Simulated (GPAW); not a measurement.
## ZrSe2 (1T monolayer): G0W0 on several meshes in GPAW

How does the mesh move the gap of ZrSe2 (1T monolayer)?

Calculated with GPAW 26.7.0; LDA and many-body steps on it, plane waves.

Report form: the programs' logs are mostly left out.

## (1) Starting point

The cell holds 3 atoms: 1 Zr and 2 Se. Cell: a = 3.711 Å, b = 3.711 Å, c = 14.500 Å, α = 90.0°, β = 90.0°, γ = 120.0°. Vacuum lies along c.

As a file:

```xyz
3
Lattice="3.7110 0.0000 0.0000 -1.8555 3.2138 0.0000 0.0000 0.0000 14.5000" Properties=species:S:1:pos:R:3
Zr    0.0000    0.0000    7.2500
Se    0.0000    2.1426    8.8118
Se    1.8555    1.0713    5.6882
```

The structure was relaxed with LDA. The runs that relaxed it are not among those shown.

## (2) Empty states on the mesh, 9×9×1 mesh, 290 bands

This step: GPAW 26.7.0; DFT, LDA, plane waves, PAW.

The sums over transitions need many empty states on a uniform mesh; this step solves for them.

Input file run.py:

```python
import json
import numpy as np
from gpaw.mpi import world
from gpaw import GPAW

calc = GPAW('gs.gpw').fixed_density(kpts={'size': (9, 9, 1), 'gamma': True},
    parallel={'domain': 1, 'band': 1},
    txt='nscf.txt')
calc.diagonalize_full_hamiltonian(nbands=290)
calc.write('full.gpw', mode='all')
res = {}
kpts = calc.get_ibz_k_points()
res['kpts'] = kpts
res['eigenvalues'] = [calc.get_eigenvalues(kpt=k) for k in range(len(kpts))]
res['n_electrons'] = calc.get_number_of_electrons()

if world.rank == 0:
    with open('result.json', 'w') as f:
        json.dump(res, f, default=lambda x: x.tolist())
```

Launch:

```
$ mpirun -n 4 gpaw python run.py
```

Run time: 2.6 min. Hardware: 4 MPI ranks of Arm Neoverse V1, shared host; peak memory 5.3 GiB.

This step gave:

```yaml
gap: 0.3168 eV
k_of_the_valence_top: 0, 0, 0
k_of_the_conduction_bottom: 0.4444, 0, 0
least_direct_gap: 1.011 eV
k_points_computed: 12
lowest_point_of_the_top_converged_band_above_the_valence_top: 76.3355 eV
```

On this mesh the gap is 0.317 eV.

## (3) 9×9×1

G0W0 replaces the xc potential by the self-energy, built once from these orbitals. Only a window of levels is corrected, while the sums run over the empty bands that the input names.

This step: G0W0 on LDA, plane waves, PAW.

Input file run.py:

```python
import json
import numpy as np
from gpaw.mpi import world
from gpaw.response.g0w0 import G0W0

gw = G0W0('full.gpw',
    filename='gw',
    kpts=[0, 9],
    bands=(10, 14),
    ecut=48,
    nbands=130,
    truncation='2D',
    integrate_gamma='sphere',
    q0_correction=True,
    frequencies={'type': 'nonlinear', 'domega0': 0.15, 'omega2': 15.0},
    eta=0.1,
    nblocksmax=True)
gw.calculate()
res = {mode: {k: v for k, v in r.items() if k != 'sigma_eskwn'}
       for mode, r in gw.all_results.items()}

if world.rank == 0:
    with open('result.json', 'w') as f:
        json.dump(res, f, default=lambda x: x.tolist())
```

Launch:

```
$ mpirun -n 4 gpaw python run.py
```

Elapsed: 2.3 min, on 4 MPI ranks; peak memory 2.1 GiB.

Numbers from this step:

```yaml
g0w0_gap_on_the_points_computed: 1.329 eV
least_direct_g0w0_gap_on_the_computed_points: 2.204 eV
z_at_the_valence_top: 0.7209
z_at_the_conduction_bottom: 0.7045
starting_gap_on_the_mesh: 0.3168 eV
k_of_the_valence_top: 0, 0, 0
k_of_the_conduction_bottom: 0.4444, 0, 0
```

The gap on the mesh goes from 0.32 eV to 1.33 eV, a correction of +1.01 eV.

## (4) Empty states on the mesh, 6×6×1 mesh, 140 bands

This step: DFT, LDA, plane waves, PAW.

Input file run.py:

```python
import json
import numpy as np
from gpaw.mpi import world
from gpaw import GPAW

calc = GPAW('gs.gpw').fixed_density(kpts={'size': (6, 6, 1), 'gamma': True},
    nbands=163,
    convergence={'bands': 140},
    txt='nscf.txt')
calc.write('full.gpw', mode='all')
res = {}
kpts = calc.get_ibz_k_points()
res['kpts'] = kpts
res['eigenvalues'] = [calc.get_eigenvalues(kpt=k) for k in range(len(kpts))]
res['n_electrons'] = calc.get_number_of_electrons()

if world.rank == 0:
    with open('result.json', 'w') as f:
        json.dump(res, f, default=lambda x: x.tolist())
```

Launch:

```
$ mpirun -n 4 gpaw python run.py
```

The job ended after 35 s (4 MPI ranks; peak memory 0.94 GiB; 2.4 min of CPU time).

Numbers from this step:

```
gap                                                           : 0.2931 eV
k of the valence top                                          : 0, 0, 0
k of the conduction bottom                                    : 0.5, 0.5, 0
least direct gap                                              : 1.011 eV
k points computed                                             : 7
lowest point of the top converged band, above the valence top : 44.83 eV
```

On this mesh the gap is 0.293 eV.

## (5) 6×6×1

This step: G0W0 on LDA, plane waves, PAW.

Input file run.py:

```python
import json
import numpy as np
from gpaw.mpi import world
from gpaw.response.g0w0 import G0W0

gw = G0W0('full.gpw',
    filename='gw',
    kpts=[0, 6],
    bands=(10, 14),
    ecut=48,
    nbands=130,
    truncation='2D',
    integrate_gamma='sphere',
    q0_correction=True,
    frequencies={'type': 'nonlinear', 'domega0': 0.15, 'omega2': 15.0},
    eta=0.1,
    nblocksmax=True)
gw.calculate()
res = {mode: {k: v for k, v in r.items() if k != 'sigma_eskwn'}
       for mode, r in gw.all_results.items()}

if world.rank == 0:
    with open('result.json', 'w') as f:
        json.dump(res, f, default=lambda x: x.tolist())
```

Launch:

```
$ mpirun -n 4 gpaw python run.py
```

Run time: 43 s. Hardware: 4 MPI ranks; peak memory 1.5 GiB.

This step gave:

| Item | Value |
| --- | --- |
| G0W0 gap on the points computed | 1.301 eV |
| least direct G0W0 gap on the computed points | 2.192 eV |
| Z at the valence top | 0.7088 |
| Z at the conduction bottom | 0.6960 |
| starting gap on the mesh | 0.2931 eV |
| k of the valence top | 0, 0, 0 |
| k of the conduction bottom | 0.5, 0.5, 0 |

Against G0W0 in GPAW (9×9×1 mesh, 130 bands, screening to 48 eV, full frequency, Hilbert transform), the gap moves by −0.028 eV.

## (6) Side by side

Times are wall times on 4 MPI ranks of Arm Neoverse V1, shared host, good to a factor of about two.

| run | mesh | bands | screening cutoff (eV) | DFT gap (eV) | gap on the mesh (eV) | direct (eV) | time |
| --- | --- | --- | --- | --- | --- | --- | --- |
| 9×9×1 | 9×9×1 | 130 | 48 | 0.317 | 1.329 | 2.204 | 2.3 min |
| 6×6×1 | 6×6×1 | 130 | 48 | 0.293 | 1.301 | 2.192 | 43 s |

## (7) What came out

| Quantity | Value |
| --- | --- |
| 9×9×1 | 1.329 eV |
| 6×6×1 | 1.301 eV |
| known limits | not at the basis limit; no spin-orbit coupling |

**Reading.** 6×6×1: −0.028 eV against 9×9×1, −0.024 eV of it in the start. Bands and cutoff are finite, so the gap is not at the basis limit. The miss can reach some tenths of an eV and take either sign; the mesh is an error of its own. These stock PAW sets were not made for GW; the filled d or f shell of Se lies in the frozen core, which bears on start and correction. In the G0W0 runs levels were corrected at 2 k points alone, so a gap called «on the mesh» is the least over those, and an edge elsewhere would be missed. The many-body steps are scalar-relativistic: spin-orbit coupling is not in them.

[Paths, hosts, dates, memory and timing lines, banners, echoed tables and standing remarks are left out of the program output.]

[Logs are printed without paths, hosts, clocks, repeated set-up lines and the standing remarks that a program may print on its own settings, such as how far it seeks lower states.]

[Runs of the session that timed out or met a known fault of the program may be left out.]

[Hosts, paths, dates, database ids (printed as entryN), source tags and the programs' standing remarks are cut or masked in the printed files.]
